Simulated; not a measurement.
## Predicting a coupling of free-standing square Co monolayer, spacing 3.0 A from a short series in in-plane strain

How does one exchange coupling of free-standing square Co monolayer, spacing 3.0 A follow strain? One row of the series is withheld as a test of the fit.

Calculated with an electronic-structure code; PBE; plane-wave spin-polarised DFT, collinear, PAW, exchange couplings from one run's states; PAW set soft_1.

In doubt: couplings from runs with rigid moments are approximate, which bears on exchange couplings and what follows from them.

### 1. The structure

The cell holds 1 atom: 1 Co. Its edges and angles: a = 3.000 Å, b = 3.000 Å, c = 14.000 Å, α = 90.0°, β = 90.0°, γ = 90.0°. model lattice. Vacuum lies along c.

### 2. The reference run

Contents of input.yaml:

```yaml
crystal:
  lattice:
    - [3.0, 0.0, 0.0]
    - [0.0, 3.0, 0.0]
    - [0.0, 0.0, 14.0]
  atoms:
    - { symbol: Co, position: [0.0, 0.0, 0.5], spin: 2.2 }
magnetization:
  spin_polarized: true
kpoints:
  mp_grid: { grid: [12, 12, 1] }
  band_path:
    path: [[0.0, 0.0, 0.0], [0.0, 0.5, 0.0], [0.5, 0.5, 0.0], [0.0, 0.0, 0.0]]
    npoints: 11
hamiltonian:
  xc: pbe
  pseudopotentials: { kind: paw, paw: { folder: soft_1 } }
scf:
  occupations: { method: fermi_dirac, width: 0.05 }
  lower_state_search: "off"
output:
  write_bands: true
  eigenstates:
    nscf_kmesh: { grid: [18, 18, 1] }
    top_band: c18
    exchange_couplings: { magnetic: [{ species: Co }], moments: rigid }
checkpoint:
  read: ground.run
```

On the command line:

```
$ dft run input.yaml --threads 4 --pin off --max-ram 8192MiB --backend cpu --events-out ev --progress --plain --runs-dir out
```

Numbers of over 12 decimals in the logs are rounded to 6 here.

Log:

```text
[...]
k-point 0 ↑: bands = [... 5 lower, -4.8164, -4.6688, -4.1409, -3.6652, -3.6652, -0.9409, 1.7184, 2.9084, ... 1 higher]
  k-point 1 ↑: bands = [... 5 lower, -4.7937, -4.6383, -4.1620, -3.7184, -3.6621, -0.7934, 1.8322, 3.0277, ... 1 higher]
  k-point 2 ↑: bands = [... 5 lower, -4.7193, -4.5290, -4.2191, -3.8489, -3.6537, -0.3761, 2.1739, 3.3828, ... 1 higher]
  k-point 27 ↓: bands = [... 5 lower, -2.7587, -2.7029, -1.5080, -1.2424, 2.3212, 2.3212, 4.2079, 6.3290, ... 1 higher]
[key lines of the parts left out:]
SCF converged after 2 iterations
Magnetization: 2.2026 μB (9.6013 up, 7.3987 down)
Free energy (F): -5122.985797 eV
Fermi energy:    -2.214819 eV
```

Wall time 11 s (4 threads of Arm Neoverse N1, shared host); peak memory 0.47 GiB; 40 s of CPU time.

The state is ferromagnetic, the couplings are taken by the formula for rigid moments, and E = −Σ J_ij e_i·e_j over ordered pairs of unit vectors. The series follows the Co–Co pairs at 3.00 Å that are the strongest in this run. The other runs scale the plane of the sheet and the atoms with it by 1 + ε, without relaxing, and converge the same order anew.

### 3. The series

| strain ε (%) | J (meV) | mean-field temperature (K) | largest moment (μB) | cheapest rotation on the mesh | gap |
| --- | --- | --- | --- | --- | --- |
| -4 | 14.83 | 534 | 2.18 | not negative | none |
| -2 | 13.01 | 460 | 2.19 | not negative | none |
| -1 | 12.1 | 423 | 2.20 | not negative | none |
| 0 | 11.2 | 385 | 2.20 | not negative | none |
| +1 | 10.31 | 347 | 2.21 | not negative | none |
| +2 | ? | ? | ? | ? | ? |
| +4 | 7.487 | 225 | 2.22 | not negative | none |

The cheapest rotation is the lowest energy of a small turn of the moments; a negative one marks a state that is not the lowest by its couplings. Wanted: J at strain ε = +2 %.

### 4. The fit

J is a net of several terms, and no law is assured; as a first guess try a power of the distance, |J| ∝ d^(−n), a straight line of ln|J| against ln(1 + ε): ln|J| = a + b ln(1 + ε), with n = −b.

| x = ln(1 + ε) | y = ln\|J\| | x − x̄ | y − ȳ | fit |
| --- | --- | --- | --- | --- |
| -0.04082 | 2.697 | -0.0372 | 0.277 | 2.736 |
| -0.02020 | 2.566 | -0.0166 | 0.146 | 2.561 |
| -0.01005 | 2.493 | -0.00640 | 0.0736 | 2.474 |
| 0 | 2.416 | 0.00365 | -0.00371 | 2.389 |
| 0.009950 | 2.333 | 0.0136 | -0.0865 | 2.304 |
| 0.03922 | 2.013 | 0.0429 | -0.406 | 2.054 |

With x̄ = -0.003651 and ȳ = 2.420, least squares gives b = Σ(x − x̄)(y − ȳ)/Σ(x − x̄)² = -8.519 and a = ȳ − b x̄ = 2.389. At x = 0.01980 the line gives y = 2.220, so J = 9.21 meV.

### 5. Outcome

```json
{
  "J predicted by the fit": "9.21 meV",
  "J of the withheld run": "9.41 meV",
  "mean-field temperature of the withheld run": "309 K",
  "largest moment of the withheld run": "2.21 μB",
  "its cheapest rotation and gap": "not negative, none"
}
```

**Reading.** The fit predicts 9.21 meV, and the withheld run gave 9.41 meV: a miss of 2.1 %. The line holds the rows used within 5 % of J. The mean exponent is n = 8.5; between neighbouring rows it runs from 6.4 to 11. In 7 of the 7 runs the program gave no Tyablikov temperature (low dimensional).

What this leaves open: Computed site moments are counted inside spheres whose size follows the cell. Couplings at rigid moments can miss size and sign. Atoms were strained with the cell and not relaxed. Temperatures are mean-field values for classical spins, which lie above the model's own transition. Against total energies, these couplings put the other orders at 65 meV («antiferro q=(0,1/2,0) +−», self-consistent 44) and 90 meV («antiferro q=(1/2,1/2,0) +−», self-consistent 57) a magnetic atom above «ferro +» (free energies at a smearing of 0.05 eV; pairs out to 6.0 Å, the last 1 Å of which moves the sums by up to 1.0e-4 meV; q in fractions of the reciprocal vectors of the smallest cell). Left out of this account: 1 Monte Carlo run that failed a check (kept pairs that miss the full mean field or do not join the spins in all directions, a cold end out of equilibrium, or a doubtful anisotropy). The program's own search for lower states was off in the run that this rests on.

[Logs and program files are shortened in this print: banners, set-up blocks, solver, clock and traceback lines can be left out without a mark of their own.]

[Logs are printed without paths, hosts, clocks, repeated set-up lines and the standing remarks that a program may print on its own settings, such as how far it seeks lower states.]

[Hosts, paths, dates, database ids (printed as entryN), source tags and the programs' standing remarks are cut or masked in the printed files.]

[Where a cell is said to come from a database of computed structures, the database is the Materials Project.]
